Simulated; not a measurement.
## λ, α²F and ρ(T) of TaGePt in the AlB2 type

Aim: how strongly do electrons couple to phonons in TaGePt in the AlB2 type, and what resistivity does that give?

Main program and level: unnamed code; DFT PBE, scalar-relativistic, plane waves, PAW; PAW set soft_1.

The structure was built from a prototype and need not be the compound's stable phase.

## Step 1: Set-up

Symmetry: P-6m2, No. 187, hexagonal system. Conventional cell: a = 3.944 Å, b = 3.944 Å, c = 4.141 Å, α = 90.00°, β = 90.00°, γ = 120.00°. Nearest to Ta lie 6 Pt at 3.08 Å and 6 Ge at 3.08 Å. Nearest to Ge lie 3 Pt at 2.28 Å and 6 Ta at 3.08 Å. Pt has 3 Ge at 2.28 Å and 6 Ta at 3.08 Å nearest. Farther neighbours are not listed.

## Step 2: Relaxing cell and atoms

The structure is brought to rest under this functional.

Contents of input.yaml:

```yaml
crystal:
  lattice:
    - [3.94411, 0.0, 0.0]
    - [-1.97206, 3.4157, 0.0]
    - [0.0, 0.0, 4.14132]
  atoms:
    - { symbol: Ta, position: [0.0, 0.0, 0.0] }
    - { symbol: Ge, position: [0.33333333, 0.66666667, 0.5] }
    - { symbol: Pt, position: [0.66666667, 0.33333333, 0.5] }
kpoints:
  mp_grid: { grid: [9, 9, 8] }
hamiltonian:
  xc: pbe
  pseudopotentials: { kind: paw, paw: { folder: soft_1 } }
scf:
  occupations: { method: gaussian, width: 0.1 }
output:
  forces: true
  stress: true
  eigenvalues: true
relax:
  adjacent_minimum: "off"
  f_tol: 0.005
  max_steps: 80
  cell: { stress_tol: 0.05 }
```

Started as:

```sh
> dft run input.yaml --threads 4 --pin off --max-ram 12288MiB --backend cpu --events-out ev --progress --plain --runs-dir out
```

Numbers of over 12 decimals in the logs are rounded to 6 here.

The program printed:

```text
Engine: dft, aarch64-unknown-linux-gnu
Pseudopotentials: kind: paw
Pseudopotential: Ta, paw, valence charge 13, recommended cutoff 420 eV (normal), soft_1/Ta.paw
Pseudopotential: Ge, paw, valence charge 14, recommended cutoff 420 eV (normal), soft_1/Ge.paw
Pseudopotential: Pt, paw, valence charge 18, recommended cutoff 420 eV (normal), soft_1/Pt.paw
Functional definition: PBE
  parameter kappa = 0.804
  parameter beta = 0.066725
  exchange = pbe_x(kappa = kappa, mu = beta*pi^2/3)
  correlation = pbe_c(beta = beta)
Crystal: 3 atoms, lattice volume = 55.791 Å³
Basis set: ecut = 420 eV, 1105 PW (Γ), exchange–correlation on 54×54×60 points (8 copies of the dense FFT grid, shifted against one another)
Bands: 27, of which v1, the nominal top of the filled ones, is band 23 counted from 1 (22 counted from 0)
Symmetry: 12 space group operations
Space group: P-6m2 (ITA 187), of the structure as read, at distance tolerance 3.8e-5 Å
k-points: 60 of 648 (time reversal used)
Non-local potential: Ta, projectors of the file, l = 0: 3, l = 1: 2, l = 2: 2, l = 3: 1
Non-local potential: Ge, projectors of the file, l = 0: 2, l = 1: 2, l = 2: 3, l = 3: 1
Non-local potential: Pt, projectors of the file, l = 0: 3, l = 1: 2, l = 2: 2, l = 3: 1
PAW form: soft (Blöchl's): semilocal exchange-correlation on the pseudo side does not see the compensation charge
PAW one-centre angular grid: Ta, 590 points (default); XC on 64 Gauss nodes
PAW one-centre angular grid: Ge, 590 points (default); XC on 64 Gauss nodes
PAW one-centre angular grid: Pt, 590 points (default); XC on 64 Gauss nodes
Initial density: superposition of atomic densities (chi_scale 0.1, normalization cell, long waves kept (reshape's long-wave potential 0.00 eV rms))
Initial wavefunctions: pseudopotential atomic-orbital guess
Functional: x = pbe(κ = 0.804, μ = 0.219515), c = pbe(β = 0.066725)
SCF iter   1: F=—  HF=-26755.845198 eV  |F-HF|=—  |Δ(HF+E_count)|=         —  Δρ=1.59e-1  dr2=2.54e1  ethr=3.10e-3  ⟨swp⟩=4.6  Hψ=5634  notcnv=0
preconditioner: auto → Kerker (q_TF=auto, 2.632 Å⁻¹)  [metal: Δε(μ)=0.018 eV  Ē_g=12.762 eV  σ=0.100 eV  W_gap=0.10  n_scr=20 (ndim 8)  ℏωp=26.8 eV  f_vac=0.000  D(μ)=4.50/eV (n_scr^D=58)]
SCF iter   2: F=—  HF=-26753.341846 eV  |F-HF|=—  |Δ(HF+E_count)|=    2.50e0  Δρ=7.71e-2  dr2=6.18e0  ethr=3.10e-3  ⟨swp⟩=2.0  Hψ=3581  notcnv=0  defer=3
SCF iter   3: F=—  HF=-26752.551083 eV  |F-HF|=—  |Δ(HF+E_count)|=   7.91e-1  Δρ=1.46e-2  dr2=2.53e-1  ethr=3.10e-3  ⟨swp⟩=2.1  Hψ=2477  notcnv=0  defer=3
SCF iter   4: F=—  HF=-26752.515898 eV  |F-HF|=—  |Δ(HF+E_count)|=   3.52e-2  Δρ=2.90e-3  dr2=3.90e-3  ethr=5.62e-4  ⟨swp⟩=2.2  Hψ=2425  notcnv=0  defer=5
SCF iter   5: F=—  HF=-26752.513388 eV  |F-HF|=—  |Δ(HF+E_count)|=   2.51e-3  Δρ=1.29e-3  dr2=9.58e-4  ethr=8.66e-6  ⟨swp⟩=2.0  Hψ=2483  notcnv=0  defer=5
SCF iter   6: F=—  HF=-26752.512351 eV  |F-HF|=—  |Δ(HF+E_count)|=   1.04e-3  Δρ=6.56e-4  dr2=5.15e-4  ethr=2.13e-6  ⟨swp⟩=2.0  Hψ=2325  notcnv=0  defer=5
SCF iter   7: F=—  HF=-26752.512141 eV  |F-HF|=—  |Δ(HF+E_count)|=   2.10e-4  Δρ=1.86e-4  dr2=5.21e-5  ethr=1.14e-6  ⟨swp⟩=2.0  Hψ=2368  notcnv=0  defer=5
SCF iter   8: F=—  HF=-26752.512118 eV  |F-HF|=—  |Δ(HF+E_count)|=   2.36e-5  Δρ=2.55e-5  dr2=4.71e-7  ethr=1.16e-7  ⟨swp⟩=2.0  Hψ=2476  notcnv=0  defer=5
SCF iter   9: F=-26752.512118 eV  HF=-26752.512118 eV  |F-HF|=2.29e-8  |Δ(HF+E_count)|=   4.17e-9  Δρ=6.38e-6  dr2=3.89e-8  ethr=2.22e-10  ⟨swp⟩=5.6  Hψ=6692  notcnv=0
SCF 1 converged in 9 iterations: F = -26752.512118 eV  dr2 = 3.89e-8
  greatest PAW one-centre occupation: 1.000 electrons in one spin orbital (limit 2), on the Pt atom at site 2 (counted from 0), in its partial waves of l = 0
relax step   1: F+E_penalty+E_count = -26752.51211769 eV  Δ(F+E_penalty+E_count) = +0.000e0 eV  max|allowed force component| = 1.604e-16 eV/Å  Δτ_max = 0.0000 Å  P = -0.978 GPa  Ω = 55.791 Å³  (9 SCF iters, dr2 threshold 1.00e-7 eV, accepted)
Crystal: 3 atoms, lattice volume = 54.593 Å³
Basis set: ecut = 420 eV, 1081 PW (Γ), exchange–correlation on 54×54×60 points (8 copies of the dense FFT grid, shifted against one another)
Initial density: handed on by an earlier stage of this run
Initial wavefunctions: those handed on with the density
iter 1 solved again at ethr=5.29e-5 eV; its pass at ethr=3.10e-3 eV (dr2=2.38e-2 eV) is discarded
SCF iter   1: F=—  HF=-26752.962582 eV  |F-HF|=—  |Δ(HF+E_count)|=         —  Δρ=5.91e-3  dr2=2.29e-2  ethr=5.29e-5  ⟨swp⟩=2.0  Hψ=8259  notcnv=0
preconditioner: auto → Kerker (q_TF=auto, 2.642 Å⁻¹)  [metal: Δε(μ)=0.021 eV  Ē_g=13.303 eV  σ=0.100 eV  W_gap=0.12  n_scr=20 (ndim 8)  ℏωp=27.1 eV  f_vac=0.000  D(μ)=2.05/eV (n_scr^D=20)]
SCF iter   2: F=—  HF=-26752.959178 eV  |F-HF|=—  |Δ(HF+E_count)|=   3.40e-3  Δρ=2.72e-3  dr2=2.79e-3  ethr=5.08e-5  ⟨swp⟩=2.0  Hψ=1931  notcnv=0
SCF iter   3: F=—  HF=-26752.958816 eV  |F-HF|=—  |Δ(HF+E_count)|=   3.62e-4  Δρ=1.24e-3  dr2=7.47e-4  ethr=6.20e-6  ⟨swp⟩=1.2  Hψ=1630  notcnv=0
SCF iter   4: F=—  HF=-26752.958704 eV  |F-HF|=—  |Δ(HF+E_count)|=   1.13e-4  Δρ=2.10e-4  dr2=3.03e-5  ethr=1.66e-6  ⟨swp⟩=2.0  Hψ=2137  notcnv=0
SCF iter   5: F=—  HF=-26752.958677 eV  |F-HF|=—  |Δ(HF+E_count)|=   2.64e-5  Δρ=7.34e-5  dr2=3.40e-6  ethr=6.74e-8  ⟨swp⟩=2.0  Hψ=2479  notcnv=0
SCF iter   6: F=—  HF=-26752.958673 eV  |F-HF|=—  |Δ(HF+E_count)|=   4.23e-6  Δρ=3.58e-5  dr2=8.99e-7  ethr=7.56e-9  ⟨swp⟩=2.0  Hψ=2449  notcnv=0
SCF iter   7: F=-26752.958673 eV  HF=-26752.958673 eV  |F-HF|=3.25e-8  |Δ(HF+E_count)|=   8.33e-8  Δρ=8.99e-6  dr2=4.51e-8  ethr=6.67e-10  ⟨swp⟩=4.9  Hψ=6177  notcnv=0
SCF 2 converged in 7 iterations: F = -26752.958673 eV  dr2 = 4.51e-8
relax step   2: F+E_penalty+E_count = -26752.95867304 eV  Δ(F+E_penalty+E_count) = -4.466e-1 eV  max|allowed force component| = 1.480e-16 eV/Å  Δτ_max = 0.0000 Å  P = -1.831 GPa  Ω = 54.593 Å³  energy of the carried Pulay correction = +4.749e-4 eV  (7 SCF iters, dr2 threshold 3.00e-7 eV, accepted)
Crystal: 3 atoms, lattice volume = 52.993 Å³
Basis set: ecut = 420 eV, 1009 PW (Γ), exchange–correlation on 54×54×60 points (8 copies of the dense FFT grid, shifted against one another)
iter 1 solved again at ethr=1.28e-4 eV; its pass at ethr=3.10e-3 eV (dr2=5.76e-2 eV) is discarded
SCF iter   1: F=—  HF=-26753.299654 eV  |F-HF|=—  |Δ(HF+E_count)|=         —  Δρ=7.74e-3  dr2=5.65e-2  ethr=1.28e-4  ⟨swp⟩=1.0  Hψ=7903  notcnv=0
preconditioner: auto → Kerker (q_TF=auto, 2.655 Å⁻¹)  [metal: Δε(μ)=0.006 eV  Ē_g=13.391 eV  σ=0.100 eV  W_gap=0.03  n_scr=20 (ndim 8)  ℏωp=27.5 eV  f_vac=0.000  D(μ)=2.02/eV (n_scr^D=20)]
[...]
relax step   5: F+E_penalty+E_count = -26753.72884873 eV  Δ(F+E_penalty+E_count) = -1.998e-1 eV  max|allowed force component| = 9.252e-17 eV/Å  Δτ_max = 0.0000 Å  P = +0.615 GPa  Ω = 50.246 Å³  energy of the carried Pulay correction = +2.330e-3 eV  (7 SCF iters, dr2 threshold 3.00e-7 eV, accepted)
relax step   6: F+E_penalty+E_count = -26753.95216554 eV  Δ(F+E_penalty+E_count) = -2.233e-1 eV  max|allowed force component| = 1.496e-16 eV/Å  Δτ_max = 0.0000 Å  P = +1.080 GPa  Ω = 49.081 Å³  energy of the carried Pulay correction = +2.845e-3 eV  (7 SCF iters, dr2 threshold 3.00e-7 eV, accepted)
relax step   7: F+E_penalty+E_count = -26754.06431007 eV  Δ(F+E_penalty+E_count) = -1.121e-1 eV  max|allowed force component| = 7.401e-17 eV/Å  Δτ_max = 0.0000 Å  P = +2.201 GPa  Ω = 48.058 Å³  energy of the carried Pulay correction = +3.302e-3 eV  (6 SCF iters, dr2 threshold 3.00e-7 eV, accepted)
relax step   8: F+E_penalty+E_count = -26754.03785642 eV  Δ(F+E_penalty+E_count) = +2.645e-2 eV  max|allowed force component| = 2.776e-17 eV/Å  Δτ_max = 0.0000 Å  P = -5.971 GPa  Ω = 50.013 Å³  energy of the carried Pulay correction = +2.344e-3 eV  (6 SCF iters, dr2 threshold 3.00e-7 eV, rejected (line search))
relax step   9: F+E_penalty+E_count = -26754.06821847 eV  Δ(F+E_penalty+E_count) = -3.908e-3 eV  max|allowed force component| = 1.850e-17 eV/Å  Δτ_max = 0.0000 Å  P = -0.041 GPa  Ω = 48.511 Å³  energy of the carried Pulay correction = +3.073e-3 eV  (9 SCF iters, accepted)
relax step  10: F+E_penalty+E_count = -26754.06838918 eV  Δ(F+E_penalty+E_count) = -1.707e-4 eV  max|allowed force component| = 1.033e-16 eV/Å  Δτ_max = 0.0000 Å  P = +0.005 GPa  Ω = 48.515 Å³  energy of the carried Pulay correction = +3.073e-3 eV  (6 SCF iters, dr2 threshold 2.84e-7 eV, accepted)
relax step  11: F+E_penalty+E_count = -26754.07336687 eV  Δ(F+E_penalty+E_count) = -4.978e-3 eV  max|allowed force component| = 8.789e-17 eV/Å  Δτ_max = 0.0000 Å  P = +0.145 GPa  Ω = 48.515 Å³  stress off target by 2.32e-1 GPa  SCF on the basis re-selected at this cell (its energy is not comparable with the rows above)  (6 SCF iters)
relax step  12: F+E_penalty+E_count = -26754.07340023 eV  Δ(F+E_penalty+E_count) = -3.336e-5 eV  max|allowed force component| = 3.547e-17 eV/Å  Δτ_max = 0.0000 Å  P = +0.006 GPa  Ω = 48.541 Å³  energy of the carried Pulay correction = -1.402e-5 eV  (6 SCF iters, dr2 threshold 1.34e-7 eV, accepted)
iter 1 solved again at ethr=2.46e-8 eV; its pass at ethr=3.10e-3 eV (dr2=1.11e-5 eV) is discarded
SCF iter   1: F=—  HF=-26754.073401 eV  |F-HF|=—  |Δ(HF+E_count)|=         —  Δρ=6.81e-5  dr2=4.65e-8  ethr=2.46e-8  ⟨swp⟩=3.0  Hψ=10051  notcnv=0
preconditioner: auto → none  [metal: Δε(μ)=0.030 eV  Ē_g=13.806 eV  σ=0.100 eV  W_gap=0.17  n_scr=8 (ndim 8)  ℏωp=28.7 eV  f_vac=0.000  D(μ)=2.41/eV (n_scr^D=26)]
SCF iter   2: F=—  HF=-26754.073411 eV  |F-HF|=—  |Δ(HF+E_count)|=   1.06e-5  Δρ=3.40e-5  dr2=1.16e-8  ethr=1.03e-10  ⟨swp⟩=2.0  Hψ=2734  notcnv=0
SCF iter   3: F=—  HF=-26754.073413 eV  |F-HF|=—  |Δ(HF+E_count)|=   1.37e-6  Δρ=5.18e-7  dr2=6.64e-11  ethr=2.58e-11  ⟨swp⟩=1.0  Hψ=1620  notcnv=0
iter 4 did not close the SCF: its close was put off for the readings that it lacked (scf_convergence_deferred on its scf_iter line)
SCF iter   4: F=-26754.073413 eV  HF=-26754.073413 eV  |F-HF|=1.09e-11  |Δ(HF+E_count)|=  4.00e-11  Δρ=1.33e-7  dr2=4.06e-12  ethr=1.00e-12  ⟨swp⟩=2.0  Hψ=1937  notcnv=0
iter 5 did not close the SCF: its close was put off for the readings that it lacked (scf_convergence_deferred on its scf_iter line)
SCF iter   5: F=-26754.073413 eV  HF=-26754.073413 eV  |F-HF|=3.64e-12  |Δ(HF+E_count)|=  3.64e-12  Δρ=5.90e-8  dr2=5.06e-13  ethr=1.00e-12  ⟨swp⟩=1.0  Hψ=1620  notcnv=0
iter 6 did not close the SCF: its close was put off for the readings that it lacked (scf_convergence_deferred on its scf_iter line)
SCF iter   6: F=-26754.073413 eV  HF=-26754.073413 eV  |F-HF|=0.00e0  |Δ(HF+E_count)|=  7.28e-12  Δρ=1.39e-8  dr2=5.72e-14  ethr=1.00e-12  ⟨swp⟩=1.0  Hψ=1620  notcnv=0
iter 7 did not close the SCF: its close was put off for the readings that it lacked (scf_convergence_deferred on its scf_iter line)
SCF iter   7: F=-26754.073413 eV  HF=-26754.073413 eV  |F-HF|=3.64e-12  |Δ(HF+E_count)|=  1.09e-11  Δρ=4.33e-9  dr2=2.46e-15  ethr=1.00e-12  ⟨swp⟩=1.0  Hψ=1620  notcnv=0
SCF iter   8: F=-26754.073413 eV  HF=-26754.073413 eV  |F-HF|=7.28e-12  |Δ(HF+E_count)|=  3.64e-12  Δρ=4.11e-10  dr2=3.03e-17  ethr=1.00e-12  ⟨swp⟩=2.1  Hψ=4318  notcnv=0
SCF 13 converged in 8 iterations: F = -26754.073413 eV  dr2 = 3.03e-17
relax step  13: F+E_penalty+E_count = -26754.07341284 eV  Δ(F+E_penalty+E_count) = -1.261e-5 eV  max|allowed force component| = 8.789e-17 eV/Å  Δτ_max = 0.0000 Å  P = +0.006 GPa  Ω = 48.541 Å³  stress off target by 1.04e-2 GPa  SCF on the basis re-selected at this cell (its energy is not comparable with the rows above)  (8 SCF iters)
basis re-selected at this cell: Δ(F+E_penalty+E_count) = -1.261e-5 eV, ΔP = -0.000 GPa vs the last step (what re-selecting the basis moved, of the pressure what is left beyond the Pulay correction that the steps carried, after the strain that the cell walked since its last selection, with what the two solves' SCF thresholds leave and, on support functions, any second-order correction that the steps lacked; it is no m [...]
SCF converged after 8 iterations
Free energy (F): -26754.073413 eV
Harris-Foulkes:  -26754.073413 eV  (|F-HF|=7.28e-12)
Internal energy: -26754.061346 eV  (E = F + TS)
E sigma→0 (E₀):  -26754.067379 eV
Entropy (-TS):   -0.012067 eV (-4.022 meV/atom)
Fermi energy:    19.543253 eV
--- Per-component energies (eV) ---
  E_band       = -330.024631
  E_kinetic    = 1083.647168
  E_local      = -3943.926922  (includes V_loc(G=0)·N_el)
  E_nonlocal   = 411.114381
  E_hartree    = 1703.234151
  E_xc         = -626.208367
  E_vxc        = -571.702660  (∫ρ·V_xc dr)
  E_paw        = -19803.754374  (= ΣΔE_a)
  E_vpaw       = -715.626083  (= ΣTr[D̂ρ^β])
  E_aug_tail   = 0.001182  (compensation charges beyond the density's cutoff)
  E_ewald      = -5578.168565
  E_smearing   = -0.012067  (= −TS)
  E_closure    = -0.000000  (closes the sum)
  Σ components = -26754.073413   (vs F -26754.073413, Δ=0.00e0)
--- Forces (eV/Å), atoms counted from 1 ---
  atom   1  Ta     0.00000000     0.00000000     0.00000000
  atom   2  Ge     0.00000000     0.00000000     0.00000000
  atom   3  Pt    -0.00000000     0.00000000     0.00000000
  max |Σ_I F_I| component: 1.80e-16 eV/Å
--- Stress (GPa, compression-positive) ---
        0.010379       0.000000       0.000000
        0.000000       0.010379       0.000000
        0.000000       0.000000      -0.001820
  P = ⅓ Tr σ = 0.0063 GPa (0.063 kbar)
--- Band table (eV; the first three rows and the last of 60) ---
  k-point 0: bands = [... 19 lower, 16.4481, 16.9370, 16.9370, 19.9979, 21.9162, 21.9162, 23.4212, 23.4212]
  k-point 1: bands = [... 19 lower, 16.8364, 17.5364, 17.5364, 20.1454, 21.1352, 21.1352, 22.0226, 24.4923]
  k-point 2: bands = [... 19 lower, 18.1154, 18.3209, 18.3209, 19.5688, 20.3751, 20.3751, 21.1229, 24.5615]
  k-point 59: bands = [... 19 lower, 16.4376, 17.2362, 18.1229, 18.8737, 21.4941, 21.5024, 21.5199, 22.6125]
--- Relaxed structure (11 steps of the walk, 10 accepted, 2 SCFs on fresh bases) ---
  F+E_penalty+E_count = -26754.07341284 eV   max|allowed force component| = 8.789e-17 eV/Å   (the final SCF, on the basis selected at the relaxed cell)
  cell:  # Å, volume = 48.5414 Å³
    - [4.379055, 3.2050937582128243e-6, 0.0]
    - [-2.189530, 3.792371, 0.0]
    - [0.0, 0.0, 2.922949]
  atoms:
    - { symbol: Ta, position: [0, 0, 0.0] }
    - { symbol: Ge, position: [0.333333, 0.666667, 0.500000] }
    - { symbol: Pt, position: [0.666667, 0.333333, 0.500000] }
```

It took 35 s on 4 threads of Arm Neoverse V1, shared host; peak memory 0.48 GiB.

Step by step:

```tsv
step	energy less that of the first step (eV)	largest force component (eV/Å)	pressure (GPa)	volume (Å³)
1	0.0000	0.0000	-0.98	55.79
2	-0.4466	0.0000	-1.83	54.59
3	-0.7776	0.0000	-0.80	52.99
4	-1.0169	0.0000	0.02	51.55
5	-1.2167	0.0000	0.61	50.25
6	-1.4400	0.0000	1.08	49.08
7	-1.5522	0.0000	2.20	48.06
8	-1.5257	0.0000	-5.97	50.01
9	-1.5561	0.0000	-0.04	48.51
10	-1.5563	0.0000	0.00	48.51
11*	-1.5612	0.0000	0.15	48.51
12	-1.5613	0.0000	0.01	48.54
13*	-1.5613	0.0000	0.01	48.54
```

Relaxation steps marked * repeat the geometry before them on a plane-wave basis chosen anew for their cell, so energy and pressure can jump there. Relaxation step 8 was tried and not accepted.

The run keeps the 12 symmetry operations that it works with, so distortions that break them were not tested.

```tsv
cell as run	before	after	change
a (Å)	3.944	4.379	+11.0 %
b (Å)	3.944	4.379	+11.0 %
c (Å)	4.141	2.923	-29.4 %
volume (Å³/atom)	18.60	16.18	-13.0 %
```

Final coordinates:

```cif
data_structure
_symmetry_space_group_name_H-M 'P 1'
_symmetry_Int_Tables_number 1
_cell_length_a 4.3791
_cell_length_b 4.3791
_cell_length_c 2.9229
_cell_angle_alpha 90.000
_cell_angle_beta 90.000
_cell_angle_gamma 120.000
_cell_volume 48.54
loop_
_atom_site_label
_atom_site_type_symbol
_atom_site_fract_x
_atom_site_fract_y
_atom_site_fract_z
_atom_site_occupancy
Ta1 Ta 0.00000 0.00000 0.00000 1
Ge2 Ge 0.33333 0.66667 0.50000 1
Pt3 Pt 0.66667 0.33333 0.50000 1
```

This step gave:

```
pressure          : 0.006312 GPa
volume per atom   : 16.18 Å³/atom
metallic on mesh  : yes
gap on the k-mesh : 0 eV
```

The largest force is now zero by symmetry and the largest stress component 0.010 GPa.

## Step 3: Relaxation

The relaxation is repeated from the new cell as a check.

input.yaml, the sections that differ from step 2:

```yaml
crystal:
  lattice:
    - [4.3790551507, 3.2051e-06, 0.0]
    - [-2.189530351, 3.7923714025, 0.0]
    - [0.0, 0.0, 2.9229487575]
  atoms:
    - { symbol: Ta, position: [0.0, 0.0, 0.0] }
    - { symbol: Ge, position: [0.3333333333, 0.6666666667, 0.5] }
    - { symbol: Pt, position: [0.6666666667, 0.3333333333, 0.5] }
kpoints:
  mp_grid: { grid: [9, 9, 10] }
# hamiltonian, scf, output, relax: as in step 2
```

The program printed:

```text
[the first part of the log is left out]
  E_vxc        = -571.738189  (∫ρ·V_xc dr)
  E_paw        = -19803.735346  (= ΣΔE_a)
  E_vpaw       = -715.594469  (= ΣTr[D̂ρ^β])
  E_aug_tail   = 0.001182  (compensation charges beyond the density's cutoff)
  E_ewald      = -5578.164396
  E_smearing   = -0.011653  (= −TS)
  E_closure    = 0.000000  (closes the sum)
  Σ components = -26754.076356   (vs F -26754.076356, Δ=0.00e0)
[...]
--- Stress (GPa, compression-positive) ---
        0.023025       0.000000       0.000000
        0.000000       0.023025       0.000000
        0.000000       0.000000      -0.016046
  P = ⅓ Tr σ = 0.0100 GPa (0.100 kbar)
--- Band table (eV; the first three rows and the last of 72) ---
[...]
--- Relaxed structure (2 steps of the walk, 2 accepted, 1 SCFs on fresh bases) ---
[...]
cell:  # Å, volume = 48.5293 Å³
    - [4.375425, 3.2024155022121916e-6, 0.0]
    - [-2.187715, 3.789228, 0.0]
    - [0.0, 0.0, 2.927066]
  atoms:
    - { symbol: Ta, position: [0, 0, 0.0] }
    - { symbol: Ge, position: [0.333333, 0.666667, 0.5] }
    - { symbol: Pt, position: [0.666667, 0.333333, 0.5] }
```

Run time: 8.8 s. Hardware: 4 threads; peak memory 0.46 GiB.

The steps of the relaxation:

```tsv
step	energy less that of the first step (eV)	largest force component (eV/Å)	pressure (GPa)	volume (Å³)
1	0.0000	0.0000	-0.09	48.54
2	-0.0001	0.0000	0.01	48.53
3	-0.0001	0.0000	0.01	48.53
```

The log counts 1 steps on a newly chosen plane-wave basis, not all of them marked here; energy and pressure can jump at such steps.

```tsv
conventional cell, symmetrised	before	after	change
a (Å)	4.379	4.375	-0.1 %
b (Å)	4.379	4.375	-0.1 %
c (Å)	2.923	2.927	+0.1 %
volume (Å³/atom)	16.18	16.18	-0.0 %
```

The relaxed structure:

```cif
data_structure
_symmetry_space_group_name_H-M 'P 1'
_symmetry_Int_Tables_number 1
_cell_length_a 4.3754
_cell_length_b 4.3754
_cell_length_c 2.9271
_cell_angle_alpha 90.000
_cell_angle_beta 90.000
_cell_angle_gamma 120.000
_cell_volume 48.53
loop_
_atom_site_label
_atom_site_type_symbol
_atom_site_fract_x
_atom_site_fract_y
_atom_site_fract_z
_atom_site_occupancy
Ta1 Ta 0.00000 0.00000 0.00000 1
Ge2 Ge 0.33333 0.66667 0.50000 1
Pt3 Pt 0.66667 0.33333 0.50000 1
```

Numbers from this step:

```
pressure : 0.01000 GPa
```

The largest force is now zero by symmetry and the largest stress component 0.023 GPa.

(Continued in part 2 of 3.)

[Logs are printed without paths, hosts, clocks, repeated set-up lines and the standing remarks that a program may print on its own settings, such as how far it seeks lower states.]

[Hosts, paths, dates, database ids (printed as entryN), source tags and the programs' standing remarks are cut or masked in the printed files.]
